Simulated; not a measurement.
Records of electronic-structure calculations.

## Na3TeF (model cell, started as antiperovskite): relaxing the cell for a phonon run

The structure is cubic, space group Pm-3m (No. 221). Conventional cell: a = 4.667 Å, b = 4.667 Å, c = 4.667 Å, α = 90.00°, β = 90.00°, γ = 90.00°. Nearest to Te lie 12 Na at 3.30 Å. Nearest to F lie 6 Na at 2.33 Å. Nearest to Na lie 2 F at 2.33 Å and 4 Te at 3.30 Å and 8 Na at 3.30 Å. Farther neighbours and most contacts between anions are not listed.

```
Te F Na
1.0
     4.66653    0.00000    0.00000
     0.00000    4.66653    0.00000
     0.00000    0.00000    4.66653
Te F Na
1 1 3
Direct
  0.00000 0.00000 0.00000
  0.50000 0.50000 0.50000
  0.50000 0.50000 0.00000
  0.50000 0.00000 0.50000
  0.00000 0.50000 0.50000
```

```
method                                       : DFT PBEsol, scalar-relativistic, plane waves, PAW; PAW set soft_1
program                                      : unnamed code
settings of one run                          : cutoff 420 eV, 8×8×8 k-mesh, fixed occupations, PAW set soft 1
cost                                         : 3 runs, 14 s in all on 4 threads of Arm Neoverse V1, shared host (the runs of this entry)
notes                                        : The structure was built from a prototype and need not be the compound’s stable phase. Spin-orbit coupling is left out, which can matter for the heavy elements here. The PAW files were made for PBE and serve the other functionals too. The starting cell was built on a prototype and not taken from a measurement, so the phase need not exist.
space group after relaxation (within 0.01 Å) : Pm-3m
lattice constant a                           : 4.667 Å
lattice constant b                           : 4.667 Å
lattice constant c                           : 4.667 Å
volume per atom                              : 20.3 Å³
gap on the k-mesh                            : 2.19 eV
```

The forces vanish by symmetry and the pressure is -0.005 GPa, within the tolerances set. The cell now holds 20.32 Å³/atom. The relaxation keeps the symmetry of its start, so it says nothing on stability against lower symmetry.

[Logs are printed without paths, hosts, clocks, repeated set-up lines and the standing remarks that a program may print on its own settings, such as how far it seeks lower states.]

[Hosts, paths, dates, database ids (printed as entryN), source tags and the programs' standing remarks are cut or masked in the printed files.]
